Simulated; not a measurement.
**Lattice dynamics of HgSe (model cell, started as NiAs type)**

How does HgSe (model cell, started as NiAs type) vibrate, and is this structure a minimum?

Method: DFT PBEsol, scalar-relativistic, plane waves, PAW; PAW set soft_1.

The structure was built from a prototype and need not be the compound's stable phase.

## Step 1: The structure

Symmetry: P6_3/mmc, No. 194, hexagonal system. The conventional cell has a = 4.115 Å, b = 4.115 Å, c = 6.585 Å, α = 90.00°, β = 90.00°, γ = 120.00°. Hg has 6 Se at 2.89 Å nearest. Nearest to Se lie 6 Hg at 2.89 Å. Farther neighbours and most contacts between anions are not listed.

## Step 2: Relaxation

Harmonic phonons are second derivatives at a point where the forces vanish, and they are wanted at zero stress, so atoms and cell are relaxed first.

Contents of input.yaml:

```yaml
crystal:
  lattice:
    - [4.11536, 0.0, 0.0]
    - [-2.05768, 3.56401, 0.0]
    - [0.0, 0.0, 6.58458]
  atoms:
    - { symbol: Hg, position: [0.0, 0.0, 0.0] }
    - { symbol: Hg, position: [0.0, 0.0, 0.5] }
    - { symbol: Se, position: [0.333333, 0.666667, 0.25] }
    - { symbol: Se, position: [0.666667, 0.333333, 0.75] }
kpoints:
  mp_grid: { grid: [12, 12, 6] }
hamiltonian:
  xc: pbesol
  pseudopotentials: { kind: paw, paw: { folder: soft_1 }, xc_functional: pbe }
scf:
  occupations: { method: gaussian, width: 0.1 }
output:
  forces: true
  stress: true
  eigenvalues: true
relax:
  adjacent_minimum: "off"
  f_tol: 0.005
  max_steps: 80
  cell: { stress_tol: 0.05 }
```

The run is started by

```
$ dft run input.yaml --threads 4 --pin off --max-ram 10240MiB --backend cpu --events-out ev --progress --plain --runs-dir out
```

Numbers of over 12 decimals in the logs are rounded to 6 here.

The program printed:

```text
Warning: the atoms were moved onto the symmetric positions of the space group found under crystal.symmetry.tolerance 1.0e-5 (fractional; no operation is sought that the atoms, as they stand in a round, miss by more than twice it, and no atom is moved by as much as it), and the run uses the moved positions. Before a round's move an operation carried an atom to 4.12e-6 Å from where it should land, the largest such dist [...]
Engine: dft, aarch64-unknown-linux-gnu
Pseudopotentials: kind: paw
Pseudopotential: Hg, paw, valence charge 20, recommended cutoff 420 eV (normal), soft_1/Hg.paw
Pseudopotential: Se, paw, valence charge 16, recommended cutoff 420 eV (normal), soft_1/Se.paw
Functional definition: PBEsol
  exchange = pbesol_x
  correlation = pbesol_c
Crystal: 4 atoms, lattice volume = 96.577 Å³
Basis set: ecut = 420 eV, 1859 PW (Γ), exchange–correlation on 60×60×90 points (8 copies of the dense FFT grid, shifted against one another)
Bands: 44, of which v1, the nominal top of the filled ones, is band 36 counted from 1 (35 counted from 0)
Symmetry: 24 space group operations
Space group: P63/mmc (ITA 194), of the structure as read, at distance tolerance 4.6e-5 Å
k-points: 76 of 864
Non-local potential: Hg, projectors of the file, l = 0: 3, l = 1: 2, l = 2: 2, l = 3: 1
Non-local potential: Se, projectors of the file, l = 0: 2, l = 1: 2, l = 2: 3, l = 3: 1
PAW form: soft (Blöchl's): semilocal exchange-correlation on the pseudo side does not see the compensation charge
PAW frozen core: Hg, regenerated for the run's functional, and the local potential with it (the file was generated under x = pbe(κ = 0.804, μ = 0.219515), c = pbe(β = 0.066725))
PAW frozen core: Se, regenerated for the run's functional, and the local potential with it (the file was generated under x = pbe(κ = 0.804, μ = 0.219515), c = pbe(β = 0.066725))
PAW one-centre angular grid: Hg, 590 points (default); XC on 64 Gauss nodes
PAW one-centre angular grid: Se, 590 points (default); XC on 64 Gauss nodes
Initial density: superposition of atomic densities (chi_scale 0.1, normalization cell, long waves kept (reshape's long-wave potential 0.00 eV rms))
Initial wavefunctions: pseudopotential atomic-orbital guess
Functional: x = pbesol(κ = 0.804, μ = 0.123457), c = pbesol(β = 0.046)
SCF iter   1: F=—  HF=-38188.820582 eV  |F-HF|=—  |Δ(HF+E_count)|=         —  Δρ=3.23e-2  dr2=9.87e-1  ethr=3.10e-3  ⟨swp⟩=6.0  Hψ=11726  notcnv=0  defer=23
preconditioner: auto → LDOS  [metal: Δε(μ)=0.021 eV  Ē_g=11.285 eV  σ=0.100 eV  W_gap=0.12  n_scr=22 (ndim 8)  ℏωp=22.7 eV  f_vac=0.056  D(μ)=1.42/eV (n_scr^D=2)  β→1.0]
SCF iter   2: F=—  HF=-38188.556899 eV  |F-HF|=—  |Δ(HF+E_count)|=   2.64e-1  Δρ=1.51e-2  dr2=2.53e-1  ethr=1.37e-3  ⟨swp⟩=3.0  Hψ=6878  notcnv=0  defer=198
SCF iter   3: F=—  HF=-38188.460730 eV  |F-HF|=—  |Δ(HF+E_count)|=   9.62e-2  Δρ=2.18e-3  dr2=2.80e-3  ethr=3.51e-4  ⟨swp⟩=2.1  Hψ=6735  notcnv=0  defer=198
SCF iter   4: F=—  HF=-38188.458502 eV  |F-HF|=—  |Δ(HF+E_count)|=   2.23e-3  Δρ=3.44e-4  dr2=8.60e-5  ethr=3.90e-6  ⟨swp⟩=2.0  Hψ=5883  notcnv=0  defer=198
SCF iter   5: F=—  HF=-38188.458510 eV  |F-HF|=—  |Δ(HF+E_count)|=   8.51e-6  Δρ=7.62e-5  dr2=4.84e-6  ethr=1.20e-7  ⟨swp⟩=2.0  Hψ=5274  notcnv=0  defer=198
SCF iter   6: F=—  HF=-38188.458510 eV  |F-HF|=—  |Δ(HF+E_count)|=   2.05e-7  Δρ=2.49e-5  dr2=4.41e-7  ethr=6.73e-9  ⟨swp⟩=2.0  Hψ=5726  notcnv=0  defer=198
SCF iter   7: F=-38188.458510 eV  HF=-38188.458510 eV  |F-HF|=3.14e-9  |Δ(HF+E_count)|=   1.80e-7  Δρ=3.33e-6  dr2=5.75e-9  ethr=1.39e-10  ⟨swp⟩=10.2  Hψ=16121  notcnv=0
SCF 1 converged in 7 iterations: F = -38188.458510 eV  dr2 = 5.75e-9
  greatest PAW one-centre occupation: 1.000 electrons in one spin orbital (limit 2), on the Hg atom at site 1 (counted from 0), in its partial waves of l = 0
relax step   1: F+E_penalty+E_count = -38188.45850984 eV  Δ(F+E_penalty+E_count) = +0.000e0 eV  max|allowed force component| = 9.830e-18 eV/Å  Δτ_max = 0.0000 Å  P = -1.823 GPa  Ω = 96.577 Å³  (7 SCF iters, dr2 threshold 1.00e-7 eV, accepted)
Crystal: 4 atoms, lattice volume = 91.361 Å³
Basis set: ecut = 420 eV, 1787 PW (Γ), exchange–correlation on 60×60×90 points (8 copies of the dense FFT grid, shifted against one another)
Initial density: handed on by an earlier stage of this run
Initial wavefunctions: those handed on with the density
iter 1 solved again at ethr=3.53e-6 eV; its pass at ethr=3.10e-3 eV (dr2=2.54e-3 eV) is discarded
SCF iter   1: F=—  HF=-38188.511196 eV  |F-HF|=—  |Δ(HF+E_count)|=         —  Δρ=2.10e-3  dr2=2.57e-3  ethr=3.53e-6  ⟨swp⟩=2.2  Hψ=20881  notcnv=0
preconditioner: auto → LDOS  [metal: Δε(μ)=0.052 eV  Ē_g=11.347 eV  σ=0.100 eV  W_gap=0.28  n_scr=34 (ndim 8)  ℏωp=23.3 eV  f_vac=0.041  D(μ)=1.15/eV (n_scr^D=2)  β→1.0]
SCF iter   2: F=—  HF=-38188.510620 eV  |F-HF|=—  |Δ(HF+E_count)|=   5.75e-4  Δρ=5.15e-4  dr2=2.87e-4  ethr=3.53e-6  ⟨swp⟩=2.0  Hψ=4712  notcnv=0
SCF iter   3: F=—  HF=-38188.510512 eV  |F-HF|=—  |Δ(HF+E_count)|=   1.08e-4  Δρ=1.26e-4  dr2=1.18e-5  ethr=3.98e-7  ⟨swp⟩=2.0  Hψ=5054  notcnv=0
SCF iter   4: F=—  HF=-38188.510507 eV  |F-HF|=—  |Δ(HF+E_count)|=   4.58e-6  Δρ=3.62e-5  dr2=9.79e-7  ethr=1.64e-8  ⟨swp⟩=2.1  Hψ=6063  notcnv=0
SCF iter   5: F=-38188.510507 eV  HF=-38188.510507 eV  |F-HF|=4.14e-9  |Δ(HF+E_count)|=   3.66e-7  Δρ=4.76e-6  dr2=7.04e-9  ethr=5.56e-10  ⟨swp⟩=6.4  Hψ=14629  notcnv=0
SCF 2 converged in 5 iterations: F = -38188.510507 eV  dr2 = 7.04e-9
relax step   2: F+E_penalty+E_count = -38188.51050704 eV  Δ(F+E_penalty+E_count) = -5.200e-2 eV  max|allowed force component| = 8.095e-18 eV/Å  Δτ_max = 0.0000 Å  P = +1.523 GPa  Ω = 91.361 Å³  energy of the carried Pulay correction = +9.209e-4 eV  (5 SCF iters, dr2 threshold 4.00e-7 eV, accepted)
Crystal: 4 atoms, lattice volume = 93.275 Å³
Basis set: ecut = 420 eV, 1823 PW (Γ), exchange–correlation on 60×60×90 points (8 copies of the dense FFT grid, shifted against one another)
iter 1 solved again at ethr=7.40e-7 eV; its pass at ethr=3.10e-3 eV (dr2=5.33e-4 eV) is discarded
SCF iter   1: F=—  HF=-38188.521473 eV  |F-HF|=—  |Δ(HF+E_count)|=         —  Δρ=9.19e-4  dr2=5.84e-4  ethr=7.40e-7  ⟨swp⟩=3.0  Hψ=19997  notcnv=0
preconditioner: auto → LDOS  [metal: Δε(μ)=0.030 eV  Ē_g=11.228 eV  σ=0.100 eV  W_gap=0.17  n_scr=34 (ndim 8)  ℏωp=23.1 eV  f_vac=0.043  D(μ)=1.24/eV (n_scr^D=2)  β→1.0]
SCF iter   2: F=—  HF=-38188.521342 eV  |F-HF|=—  |Δ(HF+E_count)|=   1.31e-4  Δρ=2.68e-4  dr2=6.15e-5  ethr=7.40e-7  ⟨swp⟩=2.0  Hψ=4763  notcnv=0
SCF iter   3: F=—  HF=-38188.521314 eV  |F-HF|=—  |Δ(HF+E_count)|=   2.87e-5  Δρ=8.82e-5  dr2=7.28e-6  ethr=8.54e-8  ⟨swp⟩=2.0  Hψ=5926  notcnv=0
SCF iter   4: F=-38188.521308 eV  HF=-38188.521309 eV  |F-HF|=2.04e-7  |Δ(HF+E_count)|=   5.04e-6  Δρ=1.69e-5  dr2=2.63e-7  ethr=5.56e-10  ⟨swp⟩=5.6  Hψ=18279  notcnv=0
SCF 3 converged in 4 iterations: F = -38188.521308 eV  dr2 = 2.63e-7
relax step   3: F+E_penalty+E_count = -38188.52130841 eV  Δ(F+E_penalty+E_count) = -1.080e-2 eV  max|allowed force component| = 1.590e-17 eV/Å  Δτ_max = 0.0000 Å  P = -0.149 GPa  Ω = 93.275 Å³  energy of the carried Pulay correction = +5.899e-4 eV  (4 SCF iters, dr2 threshold 4.00e-7 eV, accepted)
[...]
relax step   4: F+E_penalty+E_count = -38188.52151455 eV  Δ(F+E_penalty+E_count) = -2.061e-4 eV  max|allowed force component| = 8.963e-18 eV/Å  Δτ_max = 0.0000 Å  P = -0.012 GPa  Ω = 93.124 Å³  energy of the carried Pulay correction = +6.152e-4 eV  (3 SCF iters, dr2 threshold 1.69e-7 eV, accepted)
Basis set: ecut = 420 eV, 1823 PW (Γ), exchange–correlation on 54×54×96 points (8 copies of the dense FFT grid, shifted against one another)
Initial wavefunctions: pseudopotential atomic-orbital guess (no wavefunctions were taken with the density)
iter 1 solved again at ethr=4.59e-8 eV; its pass at ethr=3.10e-3 eV (dr2=3.30e-5 eV) is discarded
SCF iter   1: F=—  HF=-38188.519418 eV  |F-HF|=—  |Δ(HF+E_count)|=         —  Δρ=5.98e-4  dr2=8.65e-6  ethr=4.59e-8  ⟨swp⟩=3.0  Hψ=21407  notcnv=0
preconditioner: auto → LDOS  [metal: Δε(μ)=0.037 eV  Ē_g=11.236 eV  σ=0.100 eV  W_gap=0.21  n_scr=34 (ndim 8)  ℏωp=23.1 eV  f_vac=0.041  D(μ)=1.23/eV (n_scr^D=2)  β→1.0]
SCF iter   2: F=—  HF=-38188.520897 eV  |F-HF|=—  |Δ(HF+E_count)|=   1.48e-3  Δρ=2.99e-5  dr2=1.01e-6  ethr=1.20e-8  ⟨swp⟩=2.9  Hψ=6138  notcnv=0
SCF iter   3: F=—  HF=-38188.520904 eV  |F-HF|=—  |Δ(HF+E_count)|=   7.00e-6  Δρ=1.71e-5  dr2=2.11e-7  ethr=1.41e-9  ⟨swp⟩=2.0  Hψ=5928  notcnv=0
SCF iter   4: F=—  HF=-38188.520904 eV  |F-HF|=—  |Δ(HF+E_count)|=   3.58e-8  Δρ=3.08e-6  dr2=6.61e-9  ethr=2.93e-10  ⟨swp⟩=2.1  Hψ=5490  notcnv=0
SCF iter   5: F=—  HF=-38188.520904 eV  |F-HF|=—  |Δ(HF+E_count)|=   1.94e-9  Δρ=5.78e-7  dr2=2.32e-10  ethr=9.18e-12  ⟨swp⟩=2.3  Hψ=5497  notcnv=0
SCF iter   6: F=-38188.520904 eV  HF=-38188.520904 eV  |F-HF|=7.28e-12  |Δ(HF+E_count)|=  2.91e-11  Δρ=1.05e-7  dr2=8.54e-12  ethr=1.00e-12  ⟨swp⟩=5.1  Hψ=12397  notcnv=0
SCF 5 converged in 6 iterations: F = -38188.520904 eV  dr2 = 8.54e-12
relax step   5: F+E_penalty+E_count = -38188.52090411 eV  Δ(F+E_penalty+E_count) = +6.104e-4 eV  max|allowed force component| = 9.252e-18 eV/Å  Δτ_max = 0.0000 Å  P = -0.014 GPa  Ω = 93.124 Å³  stress off target by 1.53e-2 GPa  SCF on the basis re-selected at this cell (its energy is not comparable with the rows above)  (6 SCF iters)
basis re-selected at this cell: Δ(F+E_penalty+E_count) = +6.104e-4 eV, ΔP = -0.002 GPa vs the last step (what re-selecting the basis moved, of the pressure what is left beyond the Pulay correction that the steps carried, after the strain that the cell walked since its last selection, with what the two solves' SCF thresholds leave and, on support functions, any second-order correction that the steps lacked; it is no measure of the basis error at this ecutwfc). The dense FFT grid was sized anew with the basis: this SCF ran on 27×27×48 points, the steps before it on 30×30×45, so part of this shift can come from that change (see relax.cell in the input reference). [rest of the remark cut]
SCF converged after 6 iterations
Free energy (F): -38188.520904 eV
Harris-Foulkes:  -38188.520904 eV  (|F-HF|=7.28e-12)
Internal energy: -38188.514744 eV  (E = F + TS)
E sigma→0 (E₀):  -38188.517824 eV
Entropy (-TS):   -0.006160 eV (-1.540 meV/atom)
Fermi energy:    11.342141 eV
--- Per-component energies (eV) ---
  E_band       = -1561.281244
  E_kinetic    = 1370.381853
  E_local      = -10267.005551  (includes V_loc(G=0)·N_el)
  E_nonlocal   = -530.348586
  E_hartree    = 4918.400548
  E_xc         = -585.546232
  E_vxc        = -676.833664  (∫ρ·V_xc dr)
  E_paw        = -23799.378342  (= ΣΔE_a)
  E_vpaw       = -1294.276318  (= ΣTr[D̂ρ^β])
  E_aug_tail   = 0.000143  (compensation charges beyond the density's cutoff)
  E_ewald      = -9297.692900
  E_core_change = 2.674323  (= ΣΔE_core)
  E_smearing   = -0.006160  (= −TS)
  E_closure    = -0.000000  (closes the sum)
  Σ components = -38188.520904   (vs F -38188.520904, Δ=0.00e0)
--- Forces (eV/Å), atoms counted from 1 ---
  atom   1  Hg     0.00000000     0.00000000     0.00000000
  atom   2  Hg     0.00000000     0.00000000    -0.00000000
  atom   3  Se     0.00000000     0.00000000     0.00000000
  atom   4  Se     0.00000000    -0.00000000     0.00000000
  max |Σ_I F_I| component: 3.16e-30 eV/Å
--- Stress (GPa, compression-positive) ---
       -0.015316       0.000000       0.000000
        0.000000      -0.015316       0.000000
        0.000000       0.000000      -0.012818
  P = ⅓ Tr σ = -0.0145 GPa (-0.145 kbar)
--- Band table (eV; the first three rows and the last of 76) ---
  k-point 0: bands = [... 32 lower, 9.9184, 10.3161, 10.3161, 11.5915, 11.5915, 14.0653, 16.5563, 17.3848, ... 4 higher]
  k-point 1: bands = [... 32 lower, 10.4094, 10.4094, 11.0171, 11.5129, 11.5129, 14.0407, 16.4936, 17.4439, ... 4 higher]
  k-point 2: bands = [... 32 lower, 10.6576, 10.6576, 11.2934, 11.2934, 12.1583, 13.7979, 16.5539, 17.6276, ... 4 higher]
  k-point 75: bands = [... 32 lower, 7.8793, 7.8793, 11.1079, 11.1079, 12.9351, 12.9351, 14.8241, 14.8241, ... 4 higher]
--- Relaxed structure (4 steps of the walk, 4 accepted, 1 SCFs on fresh bases) ---
  F+E_penalty+E_count = -38188.52090411 eV   max|allowed force component| = 9.252e-18 eV/Å   (the final SCF, on the basis selected at the relaxed cell)
  cell:  # Å, volume = 93.1238 Å³
    - [3.964539, 0.0, 0.0]
    - [-1.982270, 3.433392, 0.0]
    - [0.0, 0.0, 6.841397]
  atoms:
    - { symbol: Hg, position: [0, 0, 0] }
    - { symbol: Hg, position: [0, 0, 0.500000] }
    - { symbol: Se, position: [0.333333, 0.666667, 0.250000] }
    - { symbol: Se, position: [0.666667, 0.333333, 0.75] }
```

It took 21 s on 4 threads of Arm Neoverse V2, shared host; peak memory 0.57 GiB.

Relaxation path:

| step | energy less that of the first step (eV) | largest force component (eV/Å) | pressure (GPa) | volume (Å³) |
| --- | --- | --- | --- | --- |
| 1 | 0.0000 | 0.0000 | -1.82 | 96.58 |
| 2 | -0.0520 | 0.0000 | 1.52 | 91.36 |
| 3 | -0.0628 | 0.0000 | -0.15 | 93.27 |
| 4 | -0.0630 | 0.0000 | -0.01 | 93.12 |
| 5* | -0.0624 | 0.0000 | -0.01 | 93.12 |

Relaxation steps marked * repeat the geometry before them on a plane-wave basis chosen anew for their cell, so energy and pressure can jump there.

The run keeps the 24 symmetry operations that it works with, so distortions that break them were not tested.

| conventional cell, symmetrised | before | after | change |
| --- | --- | --- | --- |
| a (Å) | 4.115 | 3.965 | -3.7 % |
| b (Å) | 4.115 | 3.965 | -3.7 % |
| c (Å) | 6.585 | 6.841 | +3.9 % |
| volume (Å³/atom) | 24.14 | 23.28 | -3.6 % |

The relaxed structure:

```xyz
4
Lattice="3.9645 0.0000 0.0000 -1.9823 3.4334 0.0000 0.0000 0.0000 6.8414" Properties=species:S:1:pos:R:3 pbc="T T T"
Hg    0.0000    0.0000    0.0000
Hg    0.0000    0.0000    3.4207
Se    0.0000    2.2889    1.7103
Se    1.9823    1.1445    5.1310
```

This step gave:

```yaml
pressure: -0.01448 GPa
volume_per_atom: 23.28 Å³
gap_on_the_k_mesh: 0 eV
```

In this step the volume went from 24.14 to 23.28 Å³/atom.

[end of part 1 of 3]

[Logs are printed without paths, hosts, clocks, repeated set-up lines and the standing remarks that a program may print on its own settings, such as how far it seeks lower states.]

[Hosts, paths, dates, database ids (printed as entryN), source tags and the programs' standing remarks are cut or masked in the printed files.]
